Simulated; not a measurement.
**Au(100) + 4 layers Pd(100) / 4.0 Å vacuum / Au(100): current against voltage**

How does Au(100) + 4 layers Pd(100) / 4.0 Å vacuum / Au(100) conduct as the bias rises, and where does the voltage fall?

Calculated with an electronic-structure code; plane-wave DFT, PBE, PAW files; density and current solved under bias between two reservoirs (Landauer), atoms on ideal sites; PAW set soft_1.

## (1) Set-up

The cell holds 28 atoms: 24 Au and 4 Pd. Cell: a = 2.884 Å, b = 2.884 Å, c = 70.073 Å, α = 90.0°, β = 90.0°, γ = 90.0°. It derives from Au and Pd. Regions: left lead, 16 atoms (12 Au and 4 Pd); right lead, 12 atoms (12 Au). Vacuum lies along c.

## (2) Current against voltage

The density is solved on a 7×7 mesh with one point along the slab's normal, since vacuum closes the cell; the transmission takes a finer 14×14 mesh, because tunnelling weighs small parts of the zone. The current is taken at 300 K, and the energy step of 0.036 eV resolves that Fermi function; the density is filled with the wider smearing of 0.1 eV, which the coarser mesh needs. The outer part of each lead acts as a reservoir. Both signs of the bias are run because the two electrodes differ.

Contents of input.yaml:

```yaml
crystal:
  lattice:
    - [2.8837582304, 0.0, 0.0]
    - [0.0, 2.8837582304, 0.0]
    - [0.0, 0.0, 70.0729003299]
  atoms:
    - { symbol: Au, position: [0.0, 0.0, 0.099895965] }
    - { symbol: Au, position: [0.5, 0.5, 0.1289960164] }
    - { symbol: Au, position: [0.0, 0.0, 0.1580960678] }
    - { symbol: Au, position: [0.5, 0.5, 0.1871961192] }
    - { symbol: Au, position: [0.0, 0.0, 0.2162961705] }
    - { symbol: Au, position: [0.5, 0.5, 0.2453962219] }
    - { symbol: Au, position: [0.0, 0.0, 0.2744962733] }
    - { symbol: Au, position: [0.5, 0.5, 0.3035963247] }
    - { symbol: Au, position: [0.0, 0.0, 0.3326963761] }
    - { symbol: Au, position: [0.5, 0.5, 0.3617964274] }
    - { symbol: Au, position: [0.0, 0.0, 0.3908964788] }
    - { symbol: Au, position: [0.5, 0.5, 0.4199965302] }
    - { symbol: Pd, position: [0.0, 0.0, 0.4471713424] }
    - { symbol: Pd, position: [0.5, 0.5, 0.4724209153] }
    - { symbol: Pd, position: [0.0, 0.0, 0.4976704883] }
    - { symbol: Pd, position: [0.5, 0.5, 0.5229200612] }
    - { symbol: Au, position: [0.5, 0.5, 0.5800034698] }
    - { symbol: Au, position: [0.0, 0.0, 0.6091035212] }
    - { symbol: Au, position: [0.5, 0.5, 0.6382035726] }
    - { symbol: Au, position: [0.0, 0.0, 0.6673036239] }
    - { symbol: Au, position: [0.5, 0.5, 0.6964036753] }
    - { symbol: Au, position: [0.0, 0.0, 0.7255037267] }
    - { symbol: Au, position: [0.5, 0.5, 0.7546037781] }
    - { symbol: Au, position: [0.0, 0.0, 0.7837038295] }
    - { symbol: Au, position: [0.5, 0.5, 0.8128038808] }
    - { symbol: Au, position: [0.0, 0.0, 0.8419039322] }
    - { symbol: Au, position: [0.5, 0.5, 0.8710039836] }
    - { symbol: Au, position: [0.0, 0.0, 0.900104035] }
kpoints:
  mp_grid: { grid: [7, 7, 1] }
hamiltonian:
  xc: pbe
  pseudopotentials: { kind: paw, paw: { folder: soft_1 } }
scf:
  occupations: { method: fermi_dirac, width: 0.1 }
  max_iter: 80
output:
  current_voltage:
    leads: [[5, 7], [21, 23]]
    bias: [0.5, -0.5, 1.0, -1.0]
    kmesh: [14, 14]
    de: 0.036
    electrode_ends: [15, 16]
  write_potential: true
  write_density: true
  volumetric_format: npy
  elf: true
```

Started as:

```bash
dft run input.yaml --threads 4 --pin off --max-ram 15360MiB --backend cpu --events-out ev --progress --plain --runs-dir out
```

Numbers of over 12 decimals in the logs are rounded to 6 here.

Log:

```text
Engine: dft, aarch64-unknown-linux-gnu
Pseudopotentials: kind: paw
Pseudopotential: Au, paw, valence charge 19, recommended cutoff 420 eV (normal), soft_1/Au.paw
Pseudopotential: Pd, paw, valence charge 18, recommended cutoff 420 eV (normal), soft_1/Pd.paw
Functional definition: PBE
  parameter kappa = 0.804
  parameter beta = 0.066725
  exchange = pbe_x(kappa = kappa, mu = beta*pi^2/3)
  correlation = pbe_c(beta = beta)
Crystal: 28 atoms, lattice volume = 582.731 Å³
Basis set: ecut = 420 eV, 11327 PW (Γ)
Bands: 317, of which v1, the nominal top of the filled ones, is band 264 counted from 1 (263 counted from 0)
Symmetry: 8 space group operations
Space group: P4mm (ITA 99), of the structure as read, at distance tolerance 8.4e-5 Å
k-points: 10 of 49
Non-local potential: Au, projectors of the file, l = 0: 3, l = 1: 2, l = 2: 2, l = 3: 1
Non-local potential: Pd, projectors of the file, l = 0: 2, l = 1: 2, l = 2: 2, l = 3: 1
PAW form: soft (Blöchl's): semilocal exchange-correlation on the pseudo side does not see the compensation charge
PAW one-centre angular grid: Au, 590 points (default); XC on 64 Gauss nodes
PAW one-centre angular grid: Pd, 590 points (default); XC on 64 Gauss nodes
Initial density: superposition of atomic densities (neutral atoms: chi_scale 0, normalization atom)
Initial wavefunctions: pseudopotential atomic-orbital guess
Functional: x = pbe(κ = 0.804, μ = 0.219515), c = pbe(β = 0.066725)
SCF iter   1: F=—  HF=-343531.964022 eV  |F-HF|=—  |Δ(HF+E_count)|=         —  Δρ=1.07e-1  dr2=1.37e3  ethr=3.10e-3  ⟨swp⟩=5.7  Hψ=11256  notcnv=0  defer=138
preconditioner: auto → LDOS  [metal: Δε(μ)=0.011 eV  Ē_g=9.505 eV  σ=0.100 eV  W_gap=0.03  n_scr=198 (ndim 8)  ℏωp=26.8 eV  f_vac=0.184  D(μ)=14.97/eV (n_scr^D=48)  β→1.0]
SCF iter   2: F=—  HF=-343529.908276 eV  |F-HF|=—  |Δ(HF+E_count)|=    2.06e0  Δρ=8.44e-2  dr2=3.96e1  ethr=3.10e-3  ⟨swp⟩=3.0  Hψ=7338  notcnv=0  defer=306
SCF iter   3: F=—  HF=-343518.819060 eV  |F-HF|=—  |Δ(HF+E_count)|=    1.11e1  Δρ=9.88e-3  dr2=1.37e1  ethr=3.10e-3  ⟨swp⟩=2.4  Hψ=6233  notcnv=0  defer=356
SCF iter   4: F=—  HF=-343518.628295 eV  |F-HF|=—  |Δ(HF+E_count)|=   1.91e-1  Δρ=5.39e-3  dr2=6.02e-1  ethr=2.59e-3  ⟨swp⟩=2.0  Hψ=4084  notcnv=0  defer=349
SCF iter   5: F=—  HF=-343518.627486 eV  |F-HF|=—  |Δ(HF+E_count)|=   8.09e-4  Δρ=2.81e-3  dr2=1.69e-1  ethr=1.14e-4  ⟨swp⟩=2.3  Hψ=4721  notcnv=0  defer=337
SCF iter   6: F=—  HF=-343518.627587 eV  |F-HF|=—  |Δ(HF+E_count)|=   1.00e-4  Δρ=1.52e-3  dr2=3.70e-2  ethr=3.20e-5  ⟨swp⟩=2.0  Hψ=3805  notcnv=0  defer=337
SCF iter   7: F=—  HF=-343518.626386 eV  |F-HF|=—  |Δ(HF+E_count)|=   1.20e-3  Δρ=5.62e-4  dr2=7.41e-3  ethr=7.00e-6  ⟨swp⟩=2.0  Hψ=4174  notcnv=0  defer=337
SCF iter   8: F=—  HF=-343518.625924 eV  |F-HF|=—  |Δ(HF+E_count)|=   4.62e-4  Δρ=1.97e-4  dr2=1.08e-3  ethr=1.40e-6  ⟨swp⟩=2.0  Hψ=3992  notcnv=0  defer=337
SCF iter   9: F=—  HF=-343518.625915 eV  |F-HF|=—  |Δ(HF+E_count)|=   8.43e-6  Δρ=5.07e-5  dr2=6.96e-5  ethr=2.05e-7  ⟨swp⟩=2.0  Hψ=3968  notcnv=0  defer=337
SCF iter  10: F=—  HF=-343518.625270 eV  |F-HF|=—  |Δ(HF+E_count)|=   6.45e-4  Δρ=2.19e-5  dr2=7.00e-6  ethr=1.32e-8  ⟨swp⟩=1.9  Hψ=3908  notcnv=0  defer=337
SCF iter  11: F=—  HF=-343518.625271 eV  |F-HF|=—  |Δ(HF+E_count)|=   3.74e-7  Δρ=9.23e-6  dr2=2.29e-6  ethr=1.33e-9  ⟨swp⟩=2.2  Hψ=4251  notcnv=0  defer=337
SCF iter  12: F=—  HF=-343518.625271 eV  |F-HF|=—  |Δ(HF+E_count)|=   7.74e-8  Δρ=6.50e-6  dr2=5.07e-7  ethr=4.34e-10  ⟨swp⟩=2.2  Hψ=4120  notcnv=0  defer=337
SCF iter  13: F=—  HF=-343518.625271 eV  |F-HF|=—  |Δ(HF+E_count)|=   2.01e-8  Δρ=3.30e-6  dr2=1.56e-7  ethr=9.60e-11  ⟨swp⟩=2.3  Hψ=4196  notcnv=0  defer=337
SCF iter  14: F=-343518.625271 eV  HF=-343518.625271 eV  |F-HF|=3.04e-8  |Δ(HF+E_count)|=   1.03e-8  Δρ=1.80e-6  dr2=3.47e-8  ethr=1.89e-11  ⟨swp⟩=14.4  Hψ=13573  notcnv=0
SCF 1 converged in 14 iterations: F = -343518.625271 eV  dr2 = 3.47e-8
  greatest PAW one-centre occupation: 1.000 electrons in one spin orbital (limit 2), on the Au atom at site 11 (counted from 0), in its partial waves of l = 0
bias +0 V, iteration  1: dr2 2.79e-1 eV, mean Fermi level 15.3704 eV
bias +0 V, iteration  2: dr2 1.13e-2 eV, mean Fermi level 15.3699 eV
bias +0 V, iteration  3: dr2 2.72e-3 eV, mean Fermi level 15.3741 eV
bias +0 V, iteration  4: dr2 1.30e-4 eV, mean Fermi level 15.3747 eV
bias +0 V, iteration  5: dr2 2.46e-5 eV, mean Fermi level 15.3752 eV
bias +0 V, iteration  6: dr2 1.49e-6 eV, mean Fermi level 15.3754 eV
bias +0 V, iteration  7: dr2 5.25e-7 eV, mean Fermi level 15.3754 eV
bias +0 V, iteration  8: dr2 1.41e-7 eV, mean Fermi level 15.3754 eV
bias +0 V, iteration  9: dr2 2.32e-8 eV, mean Fermi level 15.3753 eV
bias +0.5 V, iteration  1: dr2 7.23e1 eV, mean Fermi level 15.2514 eV
bias +0.5 V, iteration  2: dr2 1.27e1 eV, mean Fermi level 15.3070 eV
bias +0.5 V, iteration  3: dr2 1.58e-2 eV, mean Fermi level 15.3517 eV
bias +0.5 V, iteration  4: dr2 7.19e-3 eV, mean Fermi level 15.3501 eV
bias +0.5 V, iteration  5: dr2 9.71e-4 eV, mean Fermi level 15.3482 eV
bias +0.5 V, iteration  6: dr2 2.64e-4 eV, mean Fermi level 15.3487 eV
bias +0.5 V, iteration  7: dr2 2.43e-5 eV, mean Fermi level 15.3488 eV
bias +0.5 V, iteration  8: dr2 3.63e-6 eV, mean Fermi level 15.3489 eV
bias +0.5 V, iteration  9: dr2 4.27e-7 eV, mean Fermi level 15.3489 eV
bias +0.5 V, iteration 10: dr2 4.59e-8 eV, mean Fermi level 15.3489 eV
bias -0.5 V, iteration  1: dr2 3.37e-2 eV, mean Fermi level 15.4046 eV
bias -0.5 V, iteration  2: dr2 1.27e-2 eV, mean Fermi level 15.4023 eV
bias -0.5 V, iteration  3: dr2 2.97e-4 eV, mean Fermi level 15.4015 eV
bias -0.5 V, iteration  4: dr2 3.49e-5 eV, mean Fermi level 15.4011 eV
bias -0.5 V, iteration  5: dr2 1.51e-6 eV, mean Fermi level 15.4014 eV
bias -0.5 V, iteration  6: dr2 7.27e-7 eV, mean Fermi level 15.4014 eV
bias -0.5 V, iteration  7: dr2 1.30e-7 eV, mean Fermi level 15.4014 eV
bias -0.5 V, iteration  8: dr2 1.99e-8 eV, mean Fermi level 15.4014 eV
bias +1 V, iteration  1: dr2 1.65e0 eV, mean Fermi level 15.3431 eV
bias +1 V, iteration  2: dr2 8.04e-2 eV, mean Fermi level 15.3286 eV
bias +1 V, iteration  3: dr2 5.78e-3 eV, mean Fermi level 15.3252 eV
bias +1 V, iteration  4: dr2 1.22e-4 eV, mean Fermi level 15.3249 eV
bias +1 V, iteration  5: dr2 2.96e-5 eV, mean Fermi level 15.3245 eV
bias +1 V, iteration  6: dr2 9.65e-6 eV, mean Fermi level 15.3244 eV
bias +1 V, iteration  7: dr2 3.53e-6 eV, mean Fermi level 15.3245 eV
bias +1 V, iteration  8: dr2 2.53e-7 eV, mean Fermi level 15.3245 eV
bias +1 V, iteration  9: dr2 4.65e-8 eV, mean Fermi level 15.3245 eV
bias -1 V, iteration  1: dr2 1.20e0 eV, mean Fermi level 15.4465 eV
bias -1 V, iteration  2: dr2 5.68e-2 eV, mean Fermi level 15.4247 eV
bias -1 V, iteration  3: dr2 5.17e-3 eV, mean Fermi level 15.4275 eV
bias -1 V, iteration  4: dr2 5.31e-4 eV, mean Fermi level 15.4280 eV
bias -1 V, iteration  5: dr2 3.72e-5 eV, mean Fermi level 15.4277 eV
bias -1 V, iteration  6: dr2 4.39e-6 eV, mean Fermi level 15.4276 eV
bias -1 V, iteration  7: dr2 5.68e-7 eV, mean Fermi level 15.4276 eV
bias -1 V, iteration  8: dr2 6.24e-8 eV, mean Fermi level 15.4276 eV
transmission: 160 of 1584 steps passed
transmission: 320 of 1584 steps passed
[...]
transmission: 1584 of 1584 steps passed
WARN: The output density's exchange-correlation potential varies sharply where the density is thin. Do not read a vacuum level from v_tot or v_xc, or from such a field of the output density. On a cell that repeats whose density bears no net charge and no dipole along the vacuum's axis use v_es (v_loc + v_h of the components); under efield.dipole_correction with no amplitude use v_es + v_field, which holds any externa [...]
SCF converged after 14 iterations
Free energy (F): -343518.625271 eV
Harris-Foulkes:  -343518.625271 eV  (|F-HF|=3.04e-8)
Internal energy: -343518.206913 eV  (E = F + TS)
E sigma→0 (E₀):  -343518.416092 eV
Entropy (-TS):   -0.418358 eV (-14.941 meV/atom)
Fermi energy:    15.361350 eV
--- Per-component energies (eV) ---
  E_band       = -8175.344400
  E_kinetic    = 15674.204755
  E_local      = -990776.357976  (includes V_loc(G=0)·N_el)
  E_nonlocal   = 3837.661032
  E_hartree    = 490642.396733
  E_xc         = -5722.646366
  E_vxc        = -6977.828000  (∫ρ·V_xc dr)
  E_paw        = -248804.490548  (= ΣΔE_a)
  E_vpaw       = -11217.812946  (= ΣTr[D̂ρ^β])
  E_aug_tail   = 0.041788  (compensation charges beyond the density's cutoff)
  E_ewald      = 391630.983668
  E_smearing   = -0.418358  (= −TS)
  E_closure    = -0.000000  (closes the sum)
  Σ components = -343518.625271   (vs F -343518.625271, Δ=0.00e0)
--- Band table (eV; the first three rows and the last of 10) ---
  k-point 0: bands = [... 260 lower, 13.7226, 13.7416, 13.7416, 13.8469, 13.8715, 14.2252, 14.3060, 14.4636, ... 49 higher]
  k-point 1: bands = [... 260 lower, 13.7937, 13.8822, 13.9055, 14.1512, 14.2973, 14.4731, 14.5860, 14.6406, ... 49 higher]
  k-point 2: bands = [... 260 lower, 13.8978, 14.0409, 14.4829, 14.5160, 14.6651, 14.7729, 14.8147, 15.1610, ... 49 higher]
  k-point 9: bands = [... 260 lower, 17.4837, 17.4987, 17.8252, 18.0119, 18.0444, 18.0712, 18.3250, 18.5965, ... 49 higher]
--- Current–voltage curve ---
  leads      : [5, 7] from 7.00 to 29.43 and [21, 23] from 40.64 to 63.07 Å, reservoirs outside 21.27 and 48.80
  electrodes : end at 36.64 and 40.64 Å
  density    : 351 bands, filled at a thermal energy of 1.000e-1 eV; current at 300 K
  bias (V)   current (A)   every other point   every other energy   edges, levels   drop (V)   electrons moved   misfit (meV)   iterations
        +0      0.0000e0            0.0000e0             0.0000e0        0.0000e0     +0.000            0.00e0          192.2   9
      +0.5     8.3277e-6           9.4833e-6            8.3434e-6      4.3968e-12     +0.397           9.43e-3          197.0   10
      -0.5    -8.2590e-6          -8.2909e-6           -8.2619e-6      1.8403e-12     -0.413          -1.02e-2          185.7   8
        +1     1.7674e-5           2.0302e-5            1.7726e-5      1.2720e-10     +0.772           1.68e-2          199.0   9
        -1    -1.6816e-5          -1.6735e-5           -1.6820e-5      4.1147e-11     -0.817          -2.05e-2          176.0   8
  At 0 V the conductance is 1.6882e-5 S, 2.0301e14 S/m².
```

Wall time 26 min (4 threads of Arm Neoverse V1, shared host); peak memory 5.1 GiB; 1.5 h of CPU time.

Reading the cycles: dr2 is the Hartree energy of the density residual (eV), the measure of convergence; HF is the Harris–Foulkes estimate of the energy, which meets the free energy F at convergence.

This step gave:

| Quantity | Value |
| --- | --- |
| free energy | -343518.6253 eV |
| energy at zero smearing | -343518.4161 eV |
| Fermi energy | 15.36 eV |
| conductance at 0 V | 2.03e14 S/m² |
| conductance at 0 V per cell | 0.2179 G₀ |
| current at 0.5 V | 8.33e-6 A |
| voltage drop at 0.5 V | 0.3973 V |
| current at -0.5 V | -8.26e-6 A |
| voltage drop at -0.5 V | -0.4128 V |
| current at 1 V | 1.77e-5 A |
| voltage drop at 1 V | 0.7716 V |
| current at -1 V | -1.68e-5 A |
| voltage drop at -1 V | -0.8172 V |
| cell area | 8.316 Å² |
| I/V at the lowest positive bias, per cell | 0.2150 G₀ |

Cell area 8.316 Å². The current through one cell, I by bias:

```tsv
bias (V)	current through one cell, I (μA)
-1.000	-16.8
-0.500	-8.26
0.000	0
0.500	8.33
1.000	17.7
```

Curves for up to five of the biases; the window between the two Fermi levels is ±V/2. Table of transmission per spin, zone mean by energy, zero at the mean Fermi level; read off at these points:

```tsv
energy (eV)	0 V	0.5 V	-0.5 V	1 V	-1 V
-0.792	-	-	-	0.108	0.147
-0.720	-	-	-	0.176	0.171
-0.648	-	-	-	0.227	0.208
-0.540	-	0.192	0.139	0.258	0.214
-0.468	-	0.274	0.192	0.257	0.194
-0.396	-	0.251	0.272	0.172	0.199
-0.324	-	0.285	0.220	0.191	0.204
-0.252	0.191	0.232	0.235	0.292	0.210
-0.144	0.261	0.186	0.200	0.336	0.210
-0.072	0.224	0.158	0.211	0.247	0.215
-0.036	0.262	0.198	0.214	0.241	0.216
0.000	0.226	0.208	0.217	0.210	0.217
0.072	0.205	0.254	0.220	0.187	0.208
0.144	0.215	0.238	0.223	0.157	0.218
0.252	0.220	0.196	0.226	0.229	0.228
0.324	-	0.217	0.227	0.256	0.233
0.396	-	0.226	0.230	0.248	0.237
0.468	-	0.233	0.233	0.178	0.242
0.540	-	0.238	0.242	0.219	0.241
0.648	-	-	-	0.230	0.240
0.720	-	-	-	0.240	0.249
0.792	-	-	-	0.243	0.242
```

The open channels of the leads at 0 V, zone mean by energy, zero at the Fermi level:

```tsv
energy (eV)	channels left	channels right
-0.288	0.883	0.883
-0.252	0.862	0.862
-0.216	0.862	0.862
-0.180	0.883	0.883
-0.144	0.903	0.903
-0.108	0.903	0.903
-0.072	0.903	0.903
-0.036	0.903	0.903
0.000	0.944	0.944
0.036	0.944	0.944
0.072	0.944	0.944
0.108	0.944	0.944
0.144	0.944	0.944
0.180	0.944	0.944
0.216	0.964	0.944
0.252	0.944	0.944
0.288	0.985	0.985
```

The Hartree potential energy less that at 0 V, planar mean by z:

```tsv
z (Å)	0.5 V (eV)	-0.5 V (eV)	1 V (eV)	-1 V (eV)
2.5	0.0812	-0.0897	0.169	-0.177
5.0	0.192	-0.196	0.388	-0.390
7.5	0.220	-0.220	0.444	-0.440
10.0	0.217	-0.218	0.437	-0.436
12.5	0.207	-0.209	0.414	-0.421
15.0	0.197	-0.200	0.390	-0.404
17.5	0.187	-0.191	0.369	-0.382
20.0	0.179	-0.182	0.354	-0.360
22.5	0.174	-0.178	0.341	-0.350
25.0	0.176	-0.182	0.342	-0.356
27.5	0.183	-0.188	0.355	-0.369
30.0	0.191	-0.196	0.369	-0.389
32.5	0.206	-0.210	0.398	-0.420
35.0	0.197	-0.210	0.359	-0.417
37.5	0.178	-0.184	0.310	-0.364
40.0	-0.201	0.216	-0.392	0.430
42.5	-0.213	0.223	-0.414	0.439
45.0	-0.220	0.231	-0.424	0.458
47.5	-0.216	0.228	-0.416	0.453
50.0	-0.226	0.235	-0.437	0.468
52.5	-0.232	0.240	-0.454	0.476
55.0	-0.247	0.251	-0.487	0.498
57.5	-0.258	0.262	-0.511	0.521
60.0	-0.268	0.270	-0.533	0.538
62.5	-0.272	0.274	-0.542	0.546
65.0	-0.255	0.250	-0.499	0.498
67.5	-0.150	0.141	-0.289	0.281
70.0	-0.0364	0.0269	-0.0632	0.0546
```

ELF in the ca plane at fractional y = 0.000, with atoms of Au and Pd within 0.2 Å of it. It is the smooth field of the valence electrons, not physical close to the nuclei.

Ten even steps from '0' (0.02) to '9' (0.79), each cell a mean:
```
54345211235334422111000000111125687532111246
35543222224554322111000001111223565432111235
23332222222332222211000011222222343222222223
22222222222222222221100012222222222222222222
22222222222222222211100011222222232222222222
24442222223443222111000011122223455322222224
44444211234444322111000001111124676532111245
53235211235324522110000000011135798642111246
```
Columns run along c (16.0 Å, from fractional 0.44 to 0.67 of the cell), rows up along a (2.9 Å). Atoms in or near the plane, at fractional coordinates: Pd at (0.45, 0.00), Pd at (0.50, 0.00), Au at (0.61, 0.00).

Electrostatic potential energy in the ca plane at fractional y = 0.000, with atoms of Au and Pd within 0.2 Å of it. With pseudopotentials it is smooth inside the atoms' cores, unlike the true potential.

Values in eV, 5 rows by 16 columns, each cell a mean:
```
-18 -22  16  17 -14 -25  14  18 -16 -25  16  10 -34  -2  19  20
  7   5  17  17   9   4  17  17  10   7  17  16   4  14  18  20
 16  15  17  16  16  15  17  16  17  16  17  17  16  17  17  19
 -1  -5  16  17   1  -7  16  17   2  -3  17  15  -9  10  18  20
-22 -26  15  17 -18 -29  14  18 -22 -31  16   8 -39  -6  19  20
```
Columns run along c (16.0 Å, from fractional 0.32 to 0.55 of the cell; values clipped at the 3rd and 97th percentile), rows up along a (2.9 Å). Atoms in or near the plane, at fractional coordinates: Au at (0.33, 0.00), Au at (0.39, 0.00), Pd at (0.45, 0.00), Pd at (0.50, 0.00).

Valence density in the ca plane at fractional y = 0.000, with atoms of Au and Pd within 0.2 Å of it. It is the smooth field of the valence electrons, not physical close to the nuclei.

Ten steps, logarithmic in the rise over the least value, from '0' (0 e/Å³) to '9' (15 e/Å³), each cell a mean:
```
68986211137998521000000000001125898731111247
46764211124775321100000000011123676521111135
23332111112333211110000000111112343211111123
12221111111221111110000000122111222111221112
12222111112222111110000000112111232211221112
35543211123554211110000000111113465321111124
58875211136887421100000000011124788631111247
69996211147998521000000000000126899741111258
```
Columns run along c (16.0 Å, from fractional 0.44 to 0.67 of the cell), rows up along a (2.9 Å). Atoms in or near the plane, at fractional coordinates: Pd at (0.45, 0.00), Pd at (0.50, 0.00), Au at (0.61, 0.00).

The biased cycles converged, and the potential of a lead differs from one period to the next by at most 199 meV, more than the few hundredths of an eV wanted.

By hand: at 1 V the transmission averages 0.230 per spin between −V/2 and V/2, so I ≈ G0 T V = 7.748×10⁻⁵ S × 0.230 × 1 V = 1.8e-5 A, against 1.8e-5 A from the program's sum.

## (3) Slope of the curve

This step: plane-wave DFT, PBE, PAW files; density and current solved under bias between two reservoirs (Landauer), differences of the sweep; PAW set soft_1.

dI/dV by differences against bias:

```tsv
bias (V)	dI/dV by differences (G0 a cell)
-0.750	0.221
-0.250	0.213
0.250	0.215
0.750	0.241
```

Rectification, by row:

```tsv
|V| (V)	I(+V) / |I(-V)|
0.5	1.008
1	1.051
```

## (4) Results

- conductance at 0 V: 2.0e14 S/m²
- current density at -1 V: -2.02e14 A/m²
- current density at -0.5 V: -9.93e13 A/m²
- current density at 0.5 V: 1.00e14 A/m²
- current density at 1 V: 2.13e14 A/m²
- voltage drop at 1 V: 0.772 V

**Reading.** The junction passes 2.1e14 A/m² at 1 V and has a conductance of 2.0e14 S/m² at 0 V. With 0.22 G0 per surface cell the junction lies between tunnelling and contact. 77.2 % of the bias falls between the cuts in the two leads at 1 V, the rest at the reservoirs. From 0.5 to 1 V in size, I/V changes by a factor of 1.1 on the positive branch (near linear) and 1.0 on the negative one (near linear). At ±1 V the two directions differ by 5.1 % (21 % on the half mesh), too little to show a rectification. The leads' potential fails to repeat by up to 199 meV, more than the few hundredths of an eV wanted. On every other k-point the current differs by up to 15 % (at 1 V), so the mesh isn't converged. Spin-orbit coupling is left out, which matters for Au. Pd(100) is stretched by 4.8 % in plane to fit Au(100), at its own atomic volume.

[Logs are printed without paths, hosts, clocks, repeated set-up lines and the standing remarks that a program may print on its own settings, such as how far it seeks lower states.]

[Hosts, paths, dates, database ids (printed as entryN), source tags and the programs' standing remarks are cut or masked in the printed files.]
